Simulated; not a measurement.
# Amorphous In2O3: valence band and core levels, part 2 of 6

How wide do site differences make the core lines of amorphous In2O3? Spin–orbit coupling is left out of the bands throughout.

DFT, LDA, plane-wave PAW, default files, scalar-relativistic.

So far: Starting point; Relaxation.

**3. Dynamics at 3000 K**

A short run with the thermostat set to 3000 K, starting from rest and too brief to equilibrate, lets the random network rearrange; the cutoff and mesh are cut down, since only a plausible structure is wanted. It starts from the last accepted geometry of the run before, which hadn't met its force target.

input.yaml

```yaml
crystal:
  lattice:
    - [7.5607904869, 0.0, 0.0]
    - [0.0, 7.5607904869, 0.0]
    - [0.0, 0.0, 7.5607904869]
  atoms:
    - { symbol: In, position: [0.73282549, 0.91729443, 0.50893488] }
    - { symbol: In, position: [0.3185454, 0.13650596, 0.46613658] }
    - { symbol: In, position: [0.36313597, 0.97718248, 0.95125741] }
    - { symbol: In, position: [0.84533859, 0.35409446, 0.42880225] }
    - { symbol: In, position: [1.00797648, 0.92089498, 0.16956878] }
    - { symbol: In, position: [0.33245399, 0.43750372, 0.75623191] }
    - { symbol: In, position: [0.5085504, 0.54253282, 0.24794074] }
    - { symbol: In, position: [0.90402584, 0.46313755, 0.99539539] }
    - { symbol: In, position: [0.18944646, 0.6643677, 0.50473492] }
    - { symbol: In, position: [0.68485075, 0.61169755, 0.71926699] }
    - { symbol: In, position: [-0.01027908, 0.02169905, 0.73445323] }
    - { symbol: In, position: [0.65464676, 0.12160395, 0.06731571] }
    - { symbol: O, position: [0.35451055, 0.41254681, 0.43596777] }
    - { symbol: O, position: [0.61168512, 0.20927918, 0.57617494] }
    - { symbol: O, position: [0.18815863, 0.32530011, 0.13390174] }
    - { symbol: O, position: [0.4452541, 0.87227771, 0.53770211] }
    - { symbol: O, position: [0.20403687, 0.14489398, 0.19574038] }
    - { symbol: O, position: [0.18577965, 0.69433944, 0.21436079] }
    - { symbol: O, position: [0.57792277, 0.27851479, 0.74635476] }
    - { symbol: O, position: [0.47799764, -0.15428638, 0.72808683] }
    - { symbol: O, position: [0.73576672, 0.67781471, 0.35926733] }
    - { symbol: O, position: [0.82914346, 0.69389081, 0.12849344] }
    - { symbol: O, position: [0.34619237, 0.38668695, 0.04925808] }
    - { symbol: O, position: [0.36304961, 0.7683686, 0.18326285] }
    - { symbol: O, position: [0.20863586, 0.1932786, 0.71335385] }
    - { symbol: O, position: [0.70066695, 0.37017664, 0.17219932] }
    - { symbol: O, position: [0.89662543, 0.16997641, -0.04845671] }
    - { symbol: O, position: [0.12176637, 0.87189428, 0.91628369] }
    - { symbol: O, position: [0.10380343, 0.92736904, 0.46919565] }
    - { symbol: O, position: [0.81093425, 1.07271892, 0.29811248] }
kpoints:
  mp_grid: { grid: [1, 1, 1] }
scf:
  occupations: { method: fermi_dirac, width: 0.1 }
  n_extra_bands: 21
hamiltonian:
  xc: lda
  pseudopotentials: { kind: paw }
output:
  forces: true
basis:
  ecutwfc: 320
md:
  timestep: 1.5
  n_steps: 150
  ensemble: nvt_langevin
  temperature: 3000
  seed: 0
```

Started as:

```bash
$ dft run input.yaml --threads 8 --pin off --max-ram 40960MiB --backend cuda --events-out ev --progress --plain --runs-dir out
```

Numbers of over 12 decimals in the logs are rounded to 6 here.

Log:

```text
Warning: md: disabling space-group detection — thermal motion breaks the input geometry's symmetry, so no spatial operation reduces the k-mesh or symmetrises the density; time reversal is kept, so that k and −k are solved as one point where they differ and the mesh holds both, and exact exchange and, on two spinor components, a DFT+U term hold to it where the run has them: on two components no moment then forms, and  [...]
[...]
Crystal: 30 atoms, lattice volume = 432.217 Å³
Basis set: ecut = 320 eV, 5575 PW (Γ)
Bands: 153, of which v1, the nominal top of the filled ones, is band 132 counted from 1 (131 counted from 0)
Symmetry: 1 space group operations
k-points: 1
[...]
SCF iter   1: F=—  HF=-75453.231883 eV  |F-HF|=—  |Δ(HF+E_count)|=         —  Δρ=2.85e-2  dr2=2.72e0  ethr=1.77e-3  ⟨swp⟩=6.0  Hψ=537  notcnv=0  defer=2
[...]
SCF iter   2: F=—  HF=-75452.575806 eV  |F-HF|=—  |Δ(HF+E_count)|=   6.56e-1  Δρ=9.37e-3  dr2=3.26e-1  ethr=1.03e-3  ⟨swp⟩=2.0  Hψ=316  notcnv=0  defer=3
[...]
SCF iter  14: F=-75452.514441 eV  HF=-75452.514441 eV  |F-HF|=1.18e-9  |Δ(HF+E_count)|=   2.21e-9  Δρ=1.02e-6  dr2=4.37e-9  ethr=1.14e-11  ⟨swp⟩=4.0  Hψ=417  notcnv=0
SCF 1 converged in 14 iterations: F = -75452.514441 eV  dr2 = 4.37e-9
[...]
md step     0: t =     0.00 fs  T =     0.0 K  F+E_penalty+E_count = -75452.51444074 eV  E_kin = 0.000000 eV  (14 SCF iters)
[...]
SCF 2 converged in 9 iterations: F = -75452.511580 eV  dr2 = 2.54e-9
md step     1: t =     1.50 fs  T =    93.3 K  F+E_penalty+E_count = -75452.51158012 eV  E_kin = 0.361938 eV  (9 SCF iters)
[...]
SCF 3 converged in 9 iterations: F = -75452.498253 eV  dr2 = 1.24e-8
[...]
SCF 5 converged in 9 iterations: F = -75452.432165 eV  dr2 = 2.77e-8
[...]
SCF 7 converged in 9 iterations: F = -75452.323424 eV  dr2 = 5.02e-9
[...]
SCF 9 converged in 8 iterations: F = -75452.209331 eV  dr2 = 2.27e-8
[...]
SCF 11 converged in 10 iterations: F = -75452.037036 eV  dr2 = 1.67e-8
[...]
SCF 13 converged in 8 iterations: F = -75451.726521 eV  dr2 = 2.97e-8
[...]
SCF 15 converged in 9 iterations: F = -75451.324138 eV  dr2 = 2.39e-8
[...]
SCF 17 converged in 9 iterations: F = -75450.917953 eV  dr2 = 8.85e-9
[...]
SCF 19 converged in 8 iterations: F = -75450.525164 eV  dr2 = 2.02e-8
[...]
SCF 21 converged in 10 iterations: F = -75450.322800 eV  dr2 = 1.73e-8
[...]
SCF 23 converged in 9 iterations: F = -75450.282875 eV  dr2 = 1.94e-9
[...]
SCF 25 converged in 8 iterations: F = -75450.278239 eV  dr2 = 2.49e-8
[...]
SCF 27 converged in 9 iterations: F = -75450.248062 eV  dr2 = 7.04e-9
[...]
SCF 29 converged in 9 iterations: F = -75450.231702 eV  dr2 = 5.25e-9
[...]
SCF 31 converged in 10 iterations: F = -75450.246095 eV  dr2 = 1.75e-8
[...]
md step    30: t =    45.00 fs  T =  1266.7 K  F+E_penalty+E_count = -75450.24609522 eV  E_kin = 4.912181 eV  (10 SCF iters)
[... from here on, the SCF cycles and remarks between the steps are left out ...]
md step    31: t =    46.50 fs  T =  1377.7 K  F+E_penalty+E_count = -75450.23455929 eV  E_kin = 5.342297 eV  (8 SCF iters)
md step    32: t =    48.00 fs  T =  1297.0 K  F+E_penalty+E_count = -75450.19997441 eV  E_kin = 5.029517 eV  (8 SCF iters)
md step    33: t =    49.50 fs  T =  1431.8 K  F+E_penalty+E_count = -75450.17520742 eV  E_kin = 5.552246 eV  (9 SCF iters)
md step    34: t =    51.00 fs  T =  1478.6 K  F+E_penalty+E_count = -75450.16907212 eV  E_kin = 5.733883 eV  (9 SCF iters)
md step    35: t =    52.50 fs  T =  1471.2 K  F+E_penalty+E_count = -75450.13129141 eV  E_kin = 5.705035 eV  (9 SCF iters)
md step    36: t =    54.00 fs  T =  1615.4 K  F+E_penalty+E_count = -75450.05774379 eV  E_kin = 6.264194 eV  (8 SCF iters)
md step    37: t =    55.50 fs  T =  1595.8 K  F+E_penalty+E_count = -75450.00338842 eV  E_kin = 6.188020 eV  (8 SCF iters)
md step    38: t =    57.00 fs  T =  1614.0 K  F+E_penalty+E_count = -75449.96952163 eV  E_kin = 6.258810 eV  (8 SCF iters)
md step    39: t =    58.50 fs  T =  1582.7 K  F+E_penalty+E_count = -75449.94607916 eV  E_kin = 6.137493 eV  (9 SCF iters)
md step    40: t =    60.00 fs  T =  1654.3 K  F+E_penalty+E_count = -75449.90938100 eV  E_kin = 6.415179 eV  (11 SCF iters)
md step    41: t =    61.50 fs  T =  1837.6 K  F+E_penalty+E_count = -75449.82260420 eV  E_kin = 7.125908 eV  (9 SCF iters)
md step    42: t =    63.00 fs  T =  1898.9 K  F+E_penalty+E_count = -75449.73596277 eV  E_kin = 7.363730 eV  (10 SCF iters)
md step    43: t =    64.50 fs  T =  1976.5 K  F+E_penalty+E_count = -75449.68529500 eV  E_kin = 7.664569 eV  (10 SCF iters)
md step    44: t =    66.00 fs  T =  1741.5 K  F+E_penalty+E_count = -75449.67120374 eV  E_kin = 6.753293 eV  (9 SCF iters)
md step    45: t =    67.50 fs  T =  1748.0 K  F+E_penalty+E_count = -75449.69656184 eV  E_kin = 6.778305 eV  (9 SCF iters)
md step    46: t =    69.00 fs  T =  1709.9 K  F+E_penalty+E_count = -75449.70912106 eV  E_kin = 6.630558 eV  (10 SCF iters)
md step    47: t =    70.50 fs  T =  1772.2 K  F+E_penalty+E_count = -75449.69086178 eV  E_kin = 6.872181 eV  (10 SCF iters)
md step    48: t =    72.00 fs  T =  1768.0 K  F+E_penalty+E_count = -75449.61456252 eV  E_kin = 6.855763 eV  (9 SCF iters)
[...]
SCF iter   1: F=—  HF=-75449.451283 eV  |F-HF|=—  |Δ(HF+E_count)|=         —  Δρ=1.49e-3  dr2=6.93e-3  ethr=7.24e-6  ⟨swp⟩=4.0  Hψ=413  notcnv=0  defer=6
[...]
SCF iter  11: F=-75449.450855 eV  HF=-75449.450855 eV  |F-HF|=6.36e-9  |Δ(HF+E_count)|=   3.84e-9  Δρ=1.20e-6  dr2=7.20e-9  ethr=1.14e-11  ⟨swp⟩=3.0  Hψ=408  notcnv=0
SCF 50 converged in 11 iterations: F = -75449.450855 eV  dr2 = 7.20e-9
md step    49: t =    73.50 fs  T =  1781.2 K  F+E_penalty+E_count = -75449.45085469 eV  E_kin = 6.907098 eV  (11 SCF iters)
[...]
iter 1 solved again at ethr=1.63e-4 eV; its pass at ethr=3.10e-3 eV (dr2=4.30e-1 eV) is discarded
SCF iter   1: F=—  HF=-75449.237555 eV  |F-HF|=—  |Δ(HF+E_count)|=         —  Δρ=9.38e-3  dr2=4.32e-1  ethr=1.63e-4  ⟨swp⟩=4.0  Hψ=485  notcnv=0
[...]
SCF iter   2: F=—  HF=-75449.212832 eV  |F-HF|=—  |Δ(HF+E_count)|=   2.47e-2  Δρ=5.40e-3  dr2=1.07e-1  ethr=1.63e-4  ⟨swp⟩=2.0  Hψ=300  notcnv=0
[...]
SCF iter   4: F=—  HF=-75449.194911 eV  |F-HF|=—  |Δ(HF+E_count)|=   3.22e-3  Δρ=1.16e-3  dr2=8.69e-3  ethr=1.46e-5  ⟨swp⟩=2.0  Hψ=192  notcnv=0
[...]
SCF iter  11: F=—  HF=-75449.192871 eV  |F-HF|=—  |Δ(HF+E_count)|=   2.48e-7  Δρ=6.37e-6  dr2=2.04e-7  ethr=6.02e-10  ⟨swp⟩=2.0  Hψ=262  notcnv=0
[...]
SCF iter  13: F=-75449.192871 eV  HF=-75449.192871 eV  |F-HF|=1.29e-8  |Δ(HF+E_count)|=   7.74e-9  Δρ=1.59e-6  dr2=1.51e-8  eth
```

Run time: 28 s. Hardware: 1 × NVIDIA GB200 with 8 threads of Arm Neoverse V2, shared host; peak memory 1 GiB; 53 s of CPU time.

Rows from the run:

```
time (fs)  T (K)  potential (meV/atom)
      0.0      0                   0.0
     15.0    782                  15.9
     30.0   1023                  73.1
     45.0   1267                  75.6
     60.0   1654                  86.8
     75.0   1727                 110.7
     90.0   2313                  84.5
    105.0   2092                 160.7
    120.0   2524                 126.6
    135.0   2513                 147.9
    150.0   2518                 108.2
    165.0   2246                 148.0
    180.0   2613                  99.9
    195.0   2506                  92.4
    210.0   2636                 132.4
    225.0   2701                  31.8
```

Mean square displacement at the end: In 0.25 Å², O 0.78 Å².

Positions (Å) and forces (eV/Å) at 225.0 fs:

```xyz
30
Lattice="7.561 0.000 0.000 0.000 7.561 0.000 0.000 0.000 7.561" Properties=species:S:1:pos:R:3:forces:R:3 pbc="T T T"
In    5.623    7.351    3.972   -0.324   -0.689   -0.495
In    2.399    1.554    3.228    0.257   -0.936    0.035
In    3.276    6.979    6.549   -2.538   -0.016   -0.884
In    6.617    2.536    2.754    0.698   -0.837   -0.096
In    7.585    6.849    0.884   -0.696    2.903    0.279
In    2.629    3.973    5.349    0.501   -0.496    1.600
In    4.396    4.629    1.450    1.055    1.142    1.259
In    7.430    3.514    7.454   -1.290   -0.425    1.075
In    1.898    5.767    3.561   -0.985    2.565    0.146
In    5.512    4.574    5.081    0.878    1.729   -2.601
In    0.276    0.864    5.509    1.117    0.230    2.465
In    4.842    0.831    0.490    0.244    2.607   -0.359
O     3.785    3.719    3.623   -0.539    0.101   -0.964
O     6.253    1.766    4.612   -1.019    0.913   -1.149
O     1.111    2.452    1.923   -1.937    1.223   -0.287
O     3.459    7.297    3.859   -0.469    0.567   -0.325
O     1.951    1.015    0.972    0.827   -1.136    0.158
O     1.457    5.545    1.443    0.817   -0.120    0.919
O     4.992    3.199    6.247   -0.243   -1.139    1.167
O     5.260   -0.899    5.994    0.170   -0.757   -1.322
O     6.059    5.360    3.072   -0.713   -0.752    2.474
O     6.264    5.369    0.607    0.419   -1.164   -1.142
O     3.022    3.654   -0.233    0.568   -0.026   -0.357
O     2.710    5.334    0.556   -1.487    1.244    0.402
O     1.914    2.150    5.204   -0.886   -1.524   -0.751
O     5.279    2.950    1.293    1.334   -2.967   -0.079
O     6.807    1.330   -0.270    1.119   -0.673   -0.060
O     1.258    6.430    5.676    1.747   -0.333    1.744
O     0.429    7.616    3.723    1.032   -1.330   -2.757
O     6.012    7.964    2.062    0.344    0.095   -0.097
```

From the last frames. The pair distribution g(r) by r; read off at these points:

```
r (Å)    O–O   O–In  In–In
 0.03      0      0      0
 0.23      0      0      0
 0.36      0      0      0
 0.56      0      0      0
 0.76      0      0      0
 0.96      0      0      0
 1.09      0      0      0
 1.29      0      0      0
 1.49  0.905      0      0
 1.69      0      0      0
 1.82  0.606  1.000      0
 2.02  0.296   4.29      0
 2.22  0.245   2.69      0
 2.35  0.364   2.24      0
 2.55  0.742   1.11   1.67
 2.75   1.01  0.918      0
 2.81   1.83  0.495      0
 2.94   1.39  0.451  0.937
 3.01   1.86  0.797   1.20
 3.08   1.82   1.14      0
 3.27   1.42  0.786   1.77
 3.41   2.11  0.803   1.17
 3.47   1.46  0.723   2.84
 3.61  0.710  0.463   1.46
 3.67   1.31  0.446   1.61
 3.80  0.610   1.33  0.624
 4.00  0.826  0.714   1.01
 4.20  0.955   1.02  0.563
 4.33  0.769  0.817   1.39
 4.53   1.11   1.13  0.703
 4.73  0.627   1.41   1.94
 4.93  0.743  0.917   2.01
 5.06   1.69  0.740  0.775
 5.26   1.03  0.990  0.946
```

Beyond half the shortest lattice vector, 3.8 Å, g(r) counts periodic images.

This step gave:

```
free energy             : -75451.5591 eV
energy at zero smearing : -75451.3952 eV
smearing term TS        : 0.3278 eV
Fermi energy            : 8.411 eV
symmetry operations     : 1
```

(Continued in part 3 of 6.)

[Logs are printed without paths, hosts, clocks, repeated set-up lines and the standing remarks that a program may print on its own settings, such as how far it seeks lower states.]

[Hosts, paths, dates, database ids (printed as entryN), source tags and the programs' standing remarks are cut or masked in the printed files.]

[Maps of the electrostatic potential energy from the program leave out the sawtooth potential of an applied field or a dipole correction, so their vacuum need not be flat; work functions include it.]
